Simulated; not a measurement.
# I on Mo(100), hollow start, 2x2 cell: photoemission fingerprints, part 3 of 4

What would XPS and UPS show for I on Mo(100), hollow start, 2x2 cell? Spin–orbit coupling is left out of the bands throughout.

DFT, PBE, plane-wave PAW, scalar-relativistic; PAW set soft_1.

So far, work function, upper face (eV): step 2 (the clean face) 3.91; step 3 (relaxation) 3.93.

### Step 4. Layer-resolved bands, DOS and potential (continued)

A(k,E), bottom over k along the path and E. Zero: Fermi level.

Ten even steps from '_' (0.0 eV⁻¹) to '@' (4.7 eV⁻¹), each cell a mean:
```
++++%%==++::::::++--::..::--++::::::....==++::--::==++**##********++++
____::++..--------====::..--::--::::==**==--====--::::::::..==..--____
______::**________::==**==..____**++**##**====::::..__..::--__--______
________::%%--::--::--::==**==++----::....::::::::--++==::..--________
..__________++**++--::--==**@@**--..______::==--====--------..______..
----::__________..--++##**======####**====--::----------..::..__::----
____..--________..::::__::==++==::..--##**==--::....::--==..::--..____
______::==....::::..::==--..__..--==--::::++====--==..__::++::::______
--======++**++----==--..__________::--::::____::==..::==..__==--====--
::--------++####**--::............____--::..__::..--==::--==::::----::
++++++++**++++==--::..______________::____::================++****++++
##**====----------==--==--......----____::++--::::----==----====++++##
________....::----..::::::--==--::::--++--______....::::::--..________
____....::....____----..............::......::......__..--::--::______
::::::..______..____..----::::::----::::::::::......::::______..::::::
________________..______..::::::..______............__________________
__________________..________..________..______________________________
____________________..______________..________________________________
________________________....__......__________________________________
____________________________..________________________________________
______________________________________________________________________
______________________________________________________________________
```
Columns: k along the path (Å⁻¹) from 0 to 3.39; rows upwards: E (eV) from -7.7 to 1.61.

Peaks of A(k,E) at the labelled points: for each region the eleven nearest the zero at most, each over 6 % of that point's highest, less those above the energy where the solved bands run out; weight and spread sum the levels within three half widths or 0.3 eV, so near peaks share levels. Peaks of the spectral function, the first 40 of 124 rows:

```tsv
point	weight on	E (eV)	A (1/eV)	weight near the peak	rms spread of levels (eV)
M	total	-3.22	15.18	3.433	0.061
M	total	-2.9	4.829	2.86	0.112
M	total	-2.64	13.48	2.86	0.112
M	total	-2.14	6.049	2.565	0.123
M	total	-1.88	10.8	2.59	0.124
M	total	-0.72	4.474	1.95	0.118
M	total	-0.48	8.026	1.864	0.109
M	total	1.18	5.274	1.016	0.064
M	total	1.5	9.087	1.957	0.133
M	top	-2.14	2.354	0.806	0.127
M	top	-1.88	2.834	0.828	0.131
M	top	-1.5	0.285	0.059	0.155
M	top	-0.72	0.918	0.417	0.12
M	top	-0.48	1.766	0.399	0.108
M	top	-0.16	0.359	0.066	0.049
M	top	0.64	0.317	0.04	0
M	top	1.18	3.573	0.722	0.064
M	top	1.48	1.275	0.471	0.193
M	middle	-3.22	6.489	1.473	0.063
M	middle	-2.92	1.622	1.716	0.268
M	middle	-2.64	3.799	0.82	0.121
M	middle	-2.14	1.505	0.73	0.118
M	middle	-1.88	3.309	0.732	0.118
M	middle	-0.72	1.373	0.641	0.114
M	middle	-0.48	2.749	0.617	0.106
M	middle	1.18	1.401	0.271	0.063
M	middle	1.5	0.82	0.247	0.172
M	bottom	-3.3	4.889	1.522	0.048
M	bottom	-3.22	7.019	1.531	0.054
M	bottom	-2.9	1.959	1.578	0.096
M	bottom	-2.64	8.136	1.578	0.096
M	bottom	-2.14	2.186	1.028	0.12
M	bottom	-1.88	4.642	1.028	0.12
M	bottom	-0.72	2.181	0.891	0.119
M	bottom	-0.48	3.505	0.847	0.11
M	bottom	1.5	6.993	1.237	0.083
Γ	total	-2.32	5.206	1.093	0.071
Γ	total	-1.5	2.448	2.133	0.117
Γ	total	-1.2	12.06	3.096	0.144
Γ	total	-1	7.606	4.725	0.192
```

The DOS has structure finer than the step of the table below, so its rows give means over 0.5 eV, whole bins alone (the curve runs from -16.0 to 1.32 eV). Peaks (eV: height): total -3.38: 33.6, -2.67: 33.6, -0.57: 27.3, 0.03: 25.2; Mo 4d -3.38: 28.6, -2.67: 31.2, -0.57: 24.7, 0.03: 21.9; Mo 5s -4.78: 4.91, -3.38: 3.81, -1.27: 2.32, -0.07: 2.38; I 5p -5.28: 2.44, -4.67: 5.47; Mo 5p* -0.97: 0.970, 0.03: 0.870.

* holds the states left over by the projection beside any projected weight of its own. Table of DOS by E, zero at the Fermi level; means over each step; values in states/eV/cell:

```tsv
E (eV)	total	Mo 4d	Mo 5s	I 5p	Mo 5p*	I 5s
-15.0	0	0	0	0	0	0
-14.5	0.129	0.00526	0.00711	1.6e-4	3.9e-4	0.116
-14.0	3.81	0.156	0.210	0.00465	0.0117	3.43
-13.5	0.0593	0.00243	0.00327	7.2e-5	1.8e-4	0.0533
-13.0	0	0	0	0	0	0
-12.5	0	0	0	0	0	0
-12.0	0	0	0	0	0	0
-11.5	0	0	0	0	0	0
-11.0	0	0	0	0	0	0
-10.5	0	0	0	0	0	0
-10.0	0	0	0	0	0	0
-9.5	0	0	0	0	0	0
-9.0	0	0	0	0	0	0
-8.5	0	0	0	0	0	0
-8.0	0	0	0	0	0	0
-7.5	0	0	0	0	0	0
-7.0	0.00355	0	0.00338	7.7e-5	4.0e-5	2.5e-5
-6.5	0.691	0.00829	0.651	0.0173	0.0100	0.00484
-6.0	1.51	0.0477	1.35	0.0634	0.0336	0.0108
-5.5	3.50	0.696	1.74	0.926	0.0789	0.0639
-5.0	10.6	4.77	3.03	2.56	0.173	0.0567
-4.5	21.5	13.8	4.30	3.09	0.313	0.00412
-4.0	18.7	14.7	2.94	0.692	0.313	0.00383
-3.5	26.8	22.8	3.13	0.441	0.419	0.00213
-3.0	29.9	26.8	2.05	0.614	0.495	0.00103
-2.5	28.8	26.6	1.14	0.565	0.508	0.00136
-2.0	26.9	24.2	1.59	0.408	0.673	0.00333
-1.5	24.3	21.3	2.05	0.210	0.753	0.00407
-1.0	22.8	19.7	1.94	0.253	0.901	0.00589
-0.5	22.9	20.4	1.60	0.242	0.716	0.00815
0.0	23.0	20.0	2.07	0.104	0.803	0.00458
0.5	20.3	18.1	1.39	0.113	0.703	0.00351
1.0	27.8	24.8	1.69	0.0831	1.22	0.00914
```

Sums over each group's atoms; a table of it gives point samples, which can step over narrow peaks. Table of DOS of the group by E, zero at the Fermi level; 7 of 10 lines; values in states/eV:

```tsv
E (eV)	other layers: Mo 4d	layer 1: Mo 4d	layer 3: Mo 4d	layer 2: Mo 4d	other layers: Mo 5s	adsorbate: I 5p	layer 1: Mo 5s
-15	0	0	0	0	0	0	0
-14	2.8e-5	0.183	4.0e-5	0.0115	3.0e-5	0.00581	0.251
-13	0	0	0	0	0	0	0
-12	0	0	0	0	0	0	0
-11	0	0	0	0	0	0	0
-10	0	0	0	0	0	0	0
-9	0	0	0	0	0	0	0
-8	0	0	0	0	0	0	0
-7	0	0	0	0	7.0e-5	0	2.0e-5
-6	0.0203	0.0167	0.00566	0.0108	0.425	0.0690	0.150
-5	0.692	1.18	1.02	1.30	0.812	2.16	0.661
-4	4.50	1.54	4.75	3.26	1.33	0.679	0.158
-3	9.86	3.72	5.95	6.59	0.878	0.599	0.552
-2	10.3	5.33	4.22	4.38	0.737	0.405	0.347
-1	8.08	6.19	2.42	2.88	0.854	0.251	0.491
0	10.3	5.84	3.01	1.49	1.25	0.102	0.421
1	11.2	4.20	5.36	3.96	0.932	0.0815	0.346
```

This run's widths, added to any smearing of the DOS itself: Gaussian 0.2 eV, Lorentzian 0.1 eV. Table of intensity by binding energy, zero at the Fermi level; values in % of the maximum within 13 eV:

```tsv
binding energy (eV)	21.2 eV	40.8 eV	400 eV	1486.7 eV	5950 eV
-1	0.961	0.984	0.966	0.970	0.857
0	33.8	34.2	34.1	34.3	29.5
1	69.9	74.2	70.2	69.4	59.7
2	83.3	84.8	83.5	83.3	70.1
3	89.8	89.8	90.0	90.5	78.8
4	50.9	50.0	51.3	53.6	57.0
5	22.2	22.3	22.0	27.6	53.5
6	1.28	1.29	1.70	2.70	8.66
7	0.398	0.398	0.409	0.465	0.719
8	0.233	0.233	0.236	0.258	0.339
9	0.156	0.157	0.160	0.174	0.227
10	0.113	0.115	0.118	0.130	0.182
11	0.0862	0.0885	0.0944	0.108	0.180
12	-	0.0727	0.0858	0.108	0.254
13	-	0.0734	0.128	0.210	0.787
14	-	2.35	9.30	19.5	92.8
15	-	0.0579	0.116	0.203	0.820
```

Maxima picked by a test of local sharpness, so broad peaks and shoulders can be missing; peaks within 0.45 eV of a curve's cut are left out. Valence peaks, by row:

```tsv
photon energy (eV)	binding energy (eV)	height (% of the maximum within 13 eV)	main shell	its share (%)
21.2	4.25	55.42	Mo 4d	94.91
21.2	3.3	90.04	Mo 4d	98.45
21.2	2.7	100	Mo 4d	98.7
21.2	2.1	83.67	Mo 4d	98.82
21.2	0.65	77.52	Mo 4d	99.1
40.8	4.25	53.98	Mo 4d	96.65
40.8	3.3	89.71	Mo 4d	98.93
40.8	2.7	100	Mo 4d	99.17
40.8	2.1	85.18	Mo 4d	99.24
40.8	0.65	81.82	Mo 4d	99.4
400	14	9.761	I 5s	90.03
400	4.25	55.84	Mo 4d	94.09
400	3.3	90.6	Mo 4d	97.71
400	2.7	100	Mo 4d	98.56
400	2.1	83.81	Mo 4d	98.48
400	0.65	77.7	Mo 4d	98.57
1487	14	20.5	I 5s	95.05
1487	4.6	60.75	Mo 4d	70.24
1487	4.25	59.71	Mo 4d	86.13
1487	3.3	91.87	Mo 4d	94.31
1487	2.7	100	Mo 4d	96.41
1487	2.1	83.62	Mo 4d	96.19
1487	0.65	76.74	Mo 4d	96.41
5950	14	97.4	I 5s	98.2
5950	4.65	100	I 5p	51.56
5950	3.3	84.12	Mo 4d	73.64
5950	2.75	82.96	Mo 4d	82.97
5950	2.05	70.3	Mo 4d	81.61
5950	0.65	64.04	Mo 4d	82.15
```

The planar mean, electrostatic potential oscillates, so the rows of the table below give means over windows of 1.6 Å about each position, cut where the curve ends. Its maxima inside the range that stand out by 2 % of the span (Å: eV): 8.3: -8.38, 9.9: -8.88, 11.5: -8.46, 12.9: -11.1. Its minima: 7.6: -15.1, 9.0: -15.5, 10.6: -15.7, 12.2: -15.6, 13.7: -15.5.

From the Fermi level. Table of planar mean, electrostatic potential by z; means over each step:

```tsv
z (Å)	planar mean, electrostatic potential (eV)
0.80	3.97
2.40	3.98
4.00	3.95
5.60	3.05
7.20	-9.52
8.80	-12.2
10.40	-12.4
12.00	-12.3
13.60	-12.3
15.20	-0.711
16.80	2.38
18.40	3.91
20.00	3.93
21.60	3.93
```

Shapes are the site's partial DOS without matrix elements, which overweights lines from ligand s bands. Intensity, Mo L-beta2 against emission energy less the core level's binding energy, zero at the Fermi level; read off at these points:

```tsv
emission energy less the core level's binding energy (eV)	intensity, Mo L-beta2 (% of the unpolarised maximum)
-15.5	1.01
-15.0	1.13
-14.5	1.26
-14.0	1.39
-13.5	1.48
-13.0	1.58
-12.5	1.70
-12.0	1.87
-11.5	2.09
-11.0	2.34
-10.5	2.66
-10.0	3.05
-9.5	3.54
-9.0	4.16
-8.5	4.97
-8.0	6.06
-7.5	7.58
-7.0	9.82
-6.5	13.3
-6.0	18.9
-5.5	28.1
-5.0	41.4
-4.5	57.1
-4.0	72.8
-3.5	86.8
-3.0	96.6
-2.5	100.0
-2.0	97.5
-1.5	91.2
-1.0	81.8
-0.5	68.4
0.0	51.0
0.5	34.3
1.0	22.5
```

The spectra weight each projected shell by its atomic cross section (Dirac–Hartree–Slater) and angular factor, for linear light with the analyser at 54.7° from the polarisation. Broadening, on top of any smearing of the DOS itself: a Gaussian of 0.2 eV and a Lorentzian of 0.1 eV plus 0 times the binding energy (full widths), Fermi edge at 77 K. Each atom is damped by exp[−depth/(λ cos θ)], θ = 0° from the normal, λ from the universal curve. Curves are cut 10 eV under the photon energy, above any shell that the free atom's threshold puts out of reach, or at the lower edge of the window: 11.2 eV at 21.2 eV, 16 eV at 40.8 eV, 16 eV at 400 eV, 16 eV at 1486.7 eV and 16 eV at 5950 eV. A star in tables and legends marks shells that hold the states left over by the projection (1.2 % of the filled ones), a stand-in for orbitals that the files don't project on. Dipole terms alone, which is rough above 3 keV; no background, satellites or final-state effects.

How the area divides among the shells (%):

```tsv
shell	21.2 eV	40.8 eV	400 eV	1486.7 eV	5950 eV
I 5s	0.0	0.2	1.1	2.4	10.7
I 5p	2.9	1.7	2.1	5.0	15.5
Mo 5s	0.1	0.2	1.3	3.2	14.9
Mo 4d	97.0	97.9	95.3	89.1	58.3
```

Cross sections used, in Mb an electron:

```tsv
shell	21.2 eV	40.8 eV	400 eV	1486.7 eV	5950 eV
I 5s	-	0.050	0.0081	9.6e-4	7.1e-5
I 5p	1.9	0.19	0.0057	7.5e-4	3.8e-5
Mo 5s	0.022	0.027	0.0020	2.2e-4	1.5e-5
Mo 4d	5.0	1.6	0.020	8.4e-4	8.0e-6
```

Regions along c: top from 13.0 to 19.8 Å, middle from 10.2 to 13.0 Å, bottom from 3.5 to 10.2 Å.

The largest force component on a free atom is 0.014 eV/Å, so the atoms are at rest for these settings too. At the Fermi level the DOS is 25.24 states/eV a cell, and on the broadened curves Mo 4d holds 87 % of the total there.

Measured cost: 3.6 min on 8 threads of Arm Neoverse V2, shared host (SCF, states at listed k-points and DOS, PBE, Mo20I, 21 atoms, k-mesh 6×6×1, cutoff 420 eV).

[end of part 3 of 4]

[Logs are printed without paths, hosts, clocks, repeated set-up lines and the standing remarks that a program may print on its own settings, such as how far it seeks lower states.]

[Hosts, paths, dates, database ids (printed as entryN), source tags and the programs' standing remarks are cut or masked in the printed files.]

[Maps of the electrostatic potential energy from the program leave out the sawtooth potential of an applied field or a dipole correction, so their vacuum need not be flat; work functions include it.]
